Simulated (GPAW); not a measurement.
# Near-edge structure at the Li K edge of Li3Pb (I4/mmm)

Wanted: the Li K-edge spectrum of Li3Pb (I4/mmm), site by site, with its photon-energy scale.

Program: GPAW 26.7.0. Level of theory: X-ray absorption from dipole matrix elements to empty bands, plane-wave PAW LDA, without spin-orbit coupling. Results are calculated unless marked as measured.

Most raw output is cut from this account.

### Step 1. The structure

The structure is tetragonal, space group I4/mmm (No. 139). Conventional cell: a = 4.671 Å, b = 4.671 Å, c = 6.689 Å, α = 90.00°, β = 90.00°, γ = 90.00°. Nearest to Pb lie 8 Li at 2.87 Å. Nearest to Li lie 8 Li at 2.87 Å. Li has 4 Pb at 2.87 Å and 4 Li at 2.87 Å nearest. Farther neighbours are not listed.

Structure file:

```cif
data_structure
_symmetry_space_group_name_H-M 'I4/mmm'
_symmetry_Int_Tables_number 139
_cell_length_a 4.6715
_cell_length_b 4.6715
_cell_length_c 6.6886
_cell_angle_alpha 90.000
_cell_angle_beta 90.000
_cell_angle_gamma 90.000
_cell_volume 145.96
loop_
_atom_site_label
_atom_site_type_symbol
_atom_site_symmetry_multiplicity
_atom_site_Wyckoff_symbol
_atom_site_fract_x
_atom_site_fract_y
_atom_site_fract_z
_atom_site_occupancy
Pb1 Pb 2 a 0.00000 0.00000 0.00000 1
Li1 Li 2 b 0.50000 0.50000 0.00000 1
Li2 Li 4 d 0.50000 0.00000 0.25000 1
```

### Step 2. The field without a hole

The ground state comes first: it tells whether the system has a gap, which decides how the excited electron is treated.

Input file scf.py:

```python
import numpy as np
from ase import Atoms
from ase.parallel import parprint, paropen
from gpaw import GPAW, PW, FermiDirac, Mixer, MixerDif, setup_paths
from gpaw.test import gen
setup_paths.insert(0, '.')
gen('Li', name='nch1s', xcname='LDA', corehole=(1, 0, 0), write_xml=True)
from gpaw.mpi import world
world.barrier()

atoms = Atoms('PbLi3',
    cell=[[-2.33574273, 2.33574273, 3.34429219],
     [2.33574273, -2.33574273, 3.34429219],
     [2.33574273, 2.33574273, -3.34429219]],
    scaled_positions=[[0, 0, 0],
     [0.5, 0.5, 0],
     [0.25, 0.75, 0.5],
     [0.75, 0.25, 0.5]],
    pbc=True)
atoms.calc = calc = GPAW(legacy_gpaw=True, mode=PW(500, force_complex_dtype=True), xc='LDA', setups={1: 'nch1s'},
    kpts={'size': (8, 8, 8), 'gamma': True}, occupations=FermiDirac(0.05),
    charge=0, mixer=Mixer(0.1, 5, 50), maxiter=150,
    convergence={'density': 0.0001, 'eigenstates': 1e-6}, txt='scf.txt')
energy = atoms.get_potential_energy() + calc.get_reference_energy()
ef = calc.get_fermi_level()
out = dict(energy=energy, fermi=ef, forces=atoms.get_forces().tolist())
parprint(f'all-electron energy {energy:.4f} eV, Fermi level {ef:.4f} eV')
ev = np.array([[calc.get_eigenvalues(k, s) for k in range(len(calc.get_ibz_k_points()))] for s in range(calc.get_number_of_spins())])
out['homo'], out['lumo'], out['counts'] = ev[ev < ef].max(), ev[ev > ef].min(), sorted(set((ev < ef).sum((0, 2)).tolist()))
out['filled'] = (ev[:, 0] < ef).sum(1).tolist()
import json
with paropen('out.json', 'w') as f:
    json.dump(out, f)
```

Run with:

```sh
$ OMP_NUM_THREADS=1 mpirun -n 4 gpaw python scf.py
```

Run time: 9.6 s. Hardware: 4 MPI ranks of Intel Xeon Platinum 8488C (Sapphire Rapids), shared host; peak memory 0.2 GiB; 34 s of CPU time.

The mesh shows no gap, so the system is treated as a metal and the core electron is put at the Fermi level (neutral cell).

### Step 3. Spectrum without a core hole, Li atom 2

Without a hole the spectrum is the empty density of states of the right symmetry on the absorber, weighted by matrix elements. It needs only the small cell and serves as the baseline. The data set with a hole of occupation 0 only carries the core orbital.

The absorber has 8 Li at 2.87 Å, 4 Pb at 3.30 Å and 2 Pb at 3.34 Å (cube and octahedron, as in bcc, site symmetry 4/mmm).

Input file xas.py:

```python
import numpy as np
from ase import Atoms
from ase.parallel import parprint, paropen
from gpaw import GPAW, PW, FermiDirac, Mixer, MixerDif, setup_paths
from gpaw.test import gen
setup_paths.insert(0, '.')
gen('Li', name='nch1s', xcname='LDA', corehole=(1, 0, 0), write_xml=True)
from gpaw.mpi import world
world.barrier()

atoms = Atoms('PbLi3',
    cell=[[-2.33574273, 2.33574273, 3.34429219],
     [2.33574273, -2.33574273, 3.34429219],
     [2.33574273, 2.33574273, -3.34429219]],
    scaled_positions=[[0, 0, 0],
     [0.5, 0.5, 0],
     [0.25, 0.75, 0.5],
     [0.75, 0.25, 0.5]],
    pbc=True)
atoms.calc = calc = GPAW(legacy_gpaw=True, mode=PW(500, force_complex_dtype=True), xc='LDA', setups={1: 'nch1s'},
    kpts={'size': (10, 10, 10), 'gamma': True}, occupations=FermiDirac(0.1),
    charge=0, mixer=Mixer(0.1, 5, 50), maxiter=150,
    convergence={'density': 0.0001, 'eigenstates': 1e-6}, txt='scf.txt')
energy = atoms.get_potential_energy() + calc.get_reference_energy()
ef = calc.get_fermi_level()
out = dict(energy=energy, fermi=ef, forces=atoms.get_forces().tolist())
parprint(f'all-electron energy {energy:.4f} eV, Fermi level {ef:.4f} eV')
ev = np.array([[calc.get_eigenvalues(k, s) for k in range(len(calc.get_ibz_k_points()))] for s in range(calc.get_number_of_spins())])
out['homo'], out['lumo'], out['counts'] = ev[ev < ef].max(), ev[ev > ef].min(), sorted(set((ev < ef).sum((0, 2)).tolist()))
out['filled'] = (ev[:, 0] < ef).sum(1).tolist()

from ase.units import Ha
from gpaw.xas import dipole_matrix_elements
nb = int(calc.get_number_of_electrons() / 2) + 47
top, nb = nb, nb + 8 + nb // 12
nscf = calc.fixed_density(kpts={'size': (6, 6, 6), 'gamma': True}, nbands=nb,
    convergence={'bands': top, 'eigenstates': 5e-3}, maxiter=60, txt='nscf.txt')
cell = atoms.cell.array
ops = [cell.T @ U.T @ np.linalg.inv(cell.T) for U in nscf.wfs.kd.symmetry.op_scc]
E = np.arange(-25, 34, 0.1)
fwhm = np.interp(E, [4, 25], [0.9, 3.5])
Y, X, zero, highest = 0, 0, 1e9, 1e9
for spin in range(nscf.get_number_of_spins()):
    wfs = nscf.wfs
    mine = wfs.bd.get_slice()  # this rank's bands
    A = dipole_matrix_elements(wfs.setups[1])
    eps = np.zeros((wfs.kd.nibzkpts, nb))
    d = np.zeros((3, A.shape[1], wfs.kd.nibzkpts, nb), complex)
    for kpt in wfs.kpt_u:
        if kpt.s == spin and 1 in kpt.P_ani:
            eps[kpt.k, mine] = kpt.eps_n * Ha
            d[:, :, kpt.k, mine] = (kpt.weight * wfs.nspins / 2) ** 0.5 * np.inner(A, kpt.P_ani[1])
    world.sum(eps)
    world.sum(d)
    T = np.einsum('amkn,bmkn->abkn', d, d.conj()).real
    T = sum(np.einsum('ai,ijkn,bj->abkn', R, T, R) for R in ops) / len(ops)
    empty = eps > ef
    zero, highest = min(zero, eps[empty].min()), min(highest, eps[:, top - 1].min())
    lines = [(eps, T, empty)] if spin == 0 else lines + [(eps, T, empty)]
for eps, T, empty in lines:
    f = np.einsum('aakn->akn', T).reshape(3, -1)
    x = eps.ravel() - zero
    w = np.interp(x, E, fwhm) / 2.35482
    g = np.exp(-0.5 * ((E[:, None] - x) / w) ** 2) / (w * (2 * np.pi) ** 0.5)
    Y = Y + (f * empty.ravel()) @ g.T
    X = X + (f * ~empty.ravel()) @ g.T
out.update(E=E.round(2).tolist(), xas=Y.tolist(), xes=X.tolist(), zero=zero, valid=highest - zero, nk=len(eps), nb=nb)
for i in range(0, len(E), 10):
    parprint(f'{E[i]:7.2f}', *(f'{v:10.3e}' for v in Y[:, i]))
import json
with paropen('out.json', 'w') as f:
    json.dump(out, f)
```

Run with:

```sh
$ OMP_NUM_THREADS=1 mpirun -n 4 gpaw python xas.py
```

Wall time 17 s (4 MPI ranks); peak memory 0.26 GiB; 65 s of CPU time.

The Li K spectrum, Li atom 2, no core hole (energy from the lowest empty level; intensity scaled to a mean of 1 over the first 20 eV; polarised curves are means over the symmetry-equivalent atoms):

```
E (eV)  isotropic  ε ⊥ c  ε ∥ c
 -2.00       0.00   0.00   0.00
 -1.25       0.00   0.00   0.00
 -0.50       0.02   0.02   0.02
  0.25       0.08   0.08   0.08
  1.00       0.07   0.07   0.07
  1.75       0.31   0.30   0.35
  2.50       1.24   1.19   1.34
  3.25       0.97   1.01   0.90
  4.00       0.99   0.99   1.01
  4.75       0.75   0.74   0.77
  5.50       0.89   0.89   0.91
  6.25       1.36   1.37   1.35
  7.00       1.00   1.03   0.94
  7.75       0.92   0.93   0.90
  8.50       0.90   0.92   0.85
  9.25       0.85   0.86   0.82
 10.00       0.97   0.98   0.96
 10.75       1.44   1.44   1.44
 11.50       1.97   1.97   1.96
 12.25       1.87   1.87   1.88
 13.00       1.46   1.44   1.49
 13.75       1.18   1.17   1.22
 14.50       0.98   0.97   1.00
 15.25       0.81   0.81   0.82
 16.00       0.76   0.75   0.77
 16.75       0.82   0.81   0.84
 17.50       0.94   0.93   0.96
 18.25       1.06   1.05   1.08
 19.00       1.12   1.11   1.14
 19.75       1.09   1.08   1.10
 20.50       1.03   1.03   1.04
 21.25       1.01   1.00   1.02
 22.00       1.00   1.00   1.00
 22.75       0.95   0.96   0.94
 23.50       0.85   0.87   0.82
 24.25       0.71   0.74   0.67
 25.00       0.58   0.60   0.53
 25.75       0.47   0.49   0.44
 26.50       0.41   0.43   0.39
 27.25       0.40   0.41   0.39
 28.00       0.43   0.43   0.42
 28.75       0.47   0.47   0.47
 29.50       0.51   0.51   0.51
```

Main maxima below 24 eV (height): 2.6 eV (1.28), 3.8 eV (1.00), 6.3 eV (1.36), 8.0 eV (0.94), 11.8 eV (2.01) and 19.1 eV (1.12). A K edge sees empty p states on the absorber.

The same matrix elements for filled bands give the Li K emission of Li atom 2 (ground-state approximation; energy from the lowest empty level, largest value 1):

```
E (eV)  emission
-24.00      0.00
-23.25      0.00
-22.50      0.00
-21.75      0.00
-21.00      0.00
-20.25      0.00
-19.50      0.00
-18.75      0.00
-18.00      0.00
-17.25      0.00
-16.50      0.01
-15.75      0.00
-15.00      0.00
-14.25      0.00
-13.50      0.00
-12.75      0.00
-12.00      0.00
-11.25      0.00
-10.50      0.00
 -9.75      0.00
 -9.00      0.03
 -8.25      0.11
 -7.50      0.02
 -6.75      0.00
 -6.00      0.00
 -5.25      0.00
 -4.50      0.00
 -3.75      0.01
 -3.00      0.26
 -2.25      0.63
 -1.50      0.93
 -0.75      0.95
  0.00      0.30
  0.75      0.01
  1.50      0.00
  2.25      0.00
  3.00      0.00
```

Emission maxima: -8.4 eV (0.11) and -1.0 eV (1.00).

### Step 4. Spectrum without a core hole, Li atom 3

This cheap baseline ignores the attraction of the hole: it shows the absorber's empty states as they are in the ground state. The data set with a hole of occupation 0 only carries the core orbital.

The absorber has 1 Li at 2.87 Å, 1 Pb at 2.87 Å, 2 Li at 2.87 Å, 2 Pb at 2.87 Å, 1 Li at 2.87 Å, 1 Pb at 2.87 Å and 6 Li at 3.30 to 3.34 Å (cube and octahedron, as in bcc, site symmetry -4m2).

xas.py: that of step 3 with these lines changed.

```diff
@@ -19,3 +19,3 @@
     pbc=True)
-atoms.calc = calc = GPAW(legacy_gpaw=True, mode=PW(500, force_complex_dtype=True), xc='LDA', setups={1: 'nch1s'},
+atoms.calc = calc = GPAW(legacy_gpaw=True, mode=PW(500, force_complex_dtype=True), xc='LDA', setups={2: 'nch1s'},
     kpts={'size': (10, 10, 10), 'gamma': True}, occupations=FermiDirac(0.1),
@@ -45,3 +45,3 @@
     mine = wfs.bd.get_slice()  # this rank's bands
-    A = dipole_matrix_elements(wfs.setups[1])
+    A = dipole_matrix_elements(wfs.setups[2])
     eps = np.zeros((wfs.kd.nibzkpts, nb))
@@ -49,5 +49,5 @@
     for kpt in wfs.kpt_u:
-        if kpt.s == spin and 1 in kpt.P_ani:
+        if kpt.s == spin and 2 in kpt.P_ani:
             eps[kpt.k, mine] = kpt.eps_n * Ha
-            d[:, :, kpt.k, mine] = (kpt.weight * wfs.nspins / 2) ** 0.5 * np.inner(A, kpt.P_ani[1])
+            d[:, :, kpt.k, mine] = (kpt.weight * wfs.nspins / 2) ** 0.5 * np.inner(A, kpt.P_ani[2])
     world.sum(eps)
```

Wall time 17 s (4 MPI ranks); peak memory 0.26 GiB.

The Li K spectrum, Li atom 3, no core hole (energy from the lowest empty level; intensity scaled to a mean of 1 over the first 20 eV; polarised curves are means over the symmetry-equivalent atoms):

```
E (eV)  isotropic  ε ⊥ c  ε ∥ c
 -2.00       0.00   0.00   0.00
 -1.25       0.00   0.00   0.00
 -0.50       0.04   0.04   0.05
  0.25       0.21   0.21   0.21
  1.00       0.13   0.13   0.12
  1.75       0.20   0.21   0.19
  2.50       0.60   0.60   0.60
  3.25       0.63   0.62   0.64
  4.00       1.16   1.15   1.17
  4.75       0.79   0.78   0.81
  5.50       0.91   0.91   0.93
  6.25       1.20   1.20   1.19
  7.00       0.71   0.73   0.66
  7.75       0.79   0.78   0.82
  8.50       1.22   1.19   1.29
  9.25       1.70   1.69   1.71
 10.00       1.85   1.87   1.80
 10.75       1.91   1.92   1.90
 11.50       2.16   2.16   2.15
 12.25       1.89   1.89   1.87
 13.00       1.35   1.35   1.36
 13.75       1.04   1.04   1.05
 14.50       0.86   0.87   0.84
 15.25       0.71   0.72   0.69
 16.00       0.66   0.67   0.66
 16.75       0.73   0.73   0.73
 17.50       0.81   0.81   0.81
 18.25       0.85   0.85   0.86
 19.00       0.86   0.86   0.87
 19.75       0.86   0.85   0.87
 20.50       0.85   0.84   0.87
 21.25       0.87   0.86   0.90
 22.00       0.92   0.90   0.95
 22.75       0.97   0.95   0.99
 23.50       0.99   0.98   1.00
 24.25       0.98   0.98   0.96
 25.00       0.92   0.94   0.88
 25.75       0.83   0.85   0.79
 26.50       0.73   0.75   0.70
 27.25       0.66   0.67   0.65
 28.00       0.63   0.63   0.64
 28.75       0.63   0.63   0.64
 29.50       0.64   0.63   0.64
```

Main maxima below 24 eV (height): 0.3 eV (0.21), 4.1 eV (1.17), 6.1 eV (1.24), 11.6 eV (2.16) and 23.6 eV (0.99). 

The same matrix elements for filled bands give the Li K emission of Li atom 3 (ground-state approximation; energy from the lowest empty level, largest value 1):

```
E (eV)  emission
-24.00      0.00
-23.25      0.00
-22.50      0.00
-21.75      0.00
-21.00      0.00
-20.25      0.00
-19.50      0.00
-18.75      0.00
-18.00      0.00
-17.25      0.00
-16.50      0.02
-15.75      0.01
-15.00      0.00
-14.25      0.00
-13.50      0.00
-12.75      0.00
-12.00      0.00
-11.25      0.00
-10.50      0.00
 -9.75      0.00
 -9.00      0.05
 -8.25      0.21
 -7.50      0.04
 -6.75      0.00
 -6.00      0.00
 -5.25      0.00
 -4.50      0.00
 -3.75      0.03
 -3.00      0.32
 -2.25      0.52
 -1.50      0.87
 -0.75      0.96
  0.00      0.31
  0.75      0.01
  1.50      0.00
  2.25      0.00
  3.00      0.00
```

Emission maxima: -8.2 eV (0.21) and -1.0 eV (1.00).

### Step 5. Reference energy of the supercell

The photon energy needs a difference of total energies, so the cell and mesh of the coming hole run are first run without a hole.

scf.py: that of step 2 with these lines changed.

```diff
@@ -10,13 +10,25 @@
 
-atoms = Atoms('PbLi3',
-    cell=[[-2.33574273, 2.33574273, 3.34429219],
-     [2.33574273, -2.33574273, 3.34429219],
-     [2.33574273, 2.33574273, -3.34429219]],
+atoms = Atoms('Pb4Li12',
+    cell=[[4.67148546, -4.67148546, 0],
+     [-4.67148546, -4.67148546, 0],
+     [0, 4.67148546, -6.68858438]],
     scaled_positions=[[0, 0, 0],
+     [0.75, 0.25, 0.5],
      [0.5, 0.5, 0],
      [0.25, 0.75, 0.5],
-     [0.75, 0.25, 0.5]],
+     [0.75, 0.75, 0.5],
+     [0.5, 0, 0],
+     [0.25, 0.25, 0.5],
+     [0, 0.5, 0],
+     [0.125, 0.625, 0.75],
+     [0.875, 0.875, 0.25],
+     [0.625, 0.125, 0.75],
+     [0.375, 0.375, 0.25],
+     [0.625, 0.625, 0.75],
+     [0.375, 0.875, 0.25],
+     [0.125, 0.125, 0.75],
+     [0.875, 0.375, 0.25]],
     pbc=True)
-atoms.calc = calc = GPAW(legacy_gpaw=True, mode=PW(500, force_complex_dtype=True), xc='LDA', setups={1: 'nch1s'},
-    kpts={'size': (8, 8, 8), 'gamma': True}, occupations=FermiDirac(0.05),
+atoms.calc = calc = GPAW(legacy_gpaw=True, mode=PW(500, force_complex_dtype=True), xc='LDA', setups={4: 'nch1s'},
+    kpts={'size': (3, 3, 3), 'gamma': True}, occupations=FermiDirac(0.1),
     charge=0, mixer=Mixer(0.1, 5, 50), maxiter=150,
```

Run with:

```sh
$ OMP_NUM_THREADS=1 mpirun -n 4 gpaw python scf.py
```

Wall time 20 s (4 MPI ranks); peak memory 0.3 GiB; 77 s of CPU time.

Reference energy: -2270327.860 eV with the cores included.

(Continued in part 2 of 2.)

[Logs are printed without paths, hosts, clocks, repeated set-up lines and the standing remarks that a program may print on its own settings, such as how far it seeks lower states.]

[Hosts, paths, dates, database ids (printed as entryN), source tags and the programs' standing remarks are cut or masked in the printed files.]

[Lists of maxima count a maximum above −3 eV only where it reaches 4 % of the highest in the window and stands out from its surroundings by 2 % of it (1.5 % where it reaches 55 %); shoulders and weaker maxima are passed over, and of the rest the first, up to two pre-edge ones and the few strongest are named.]
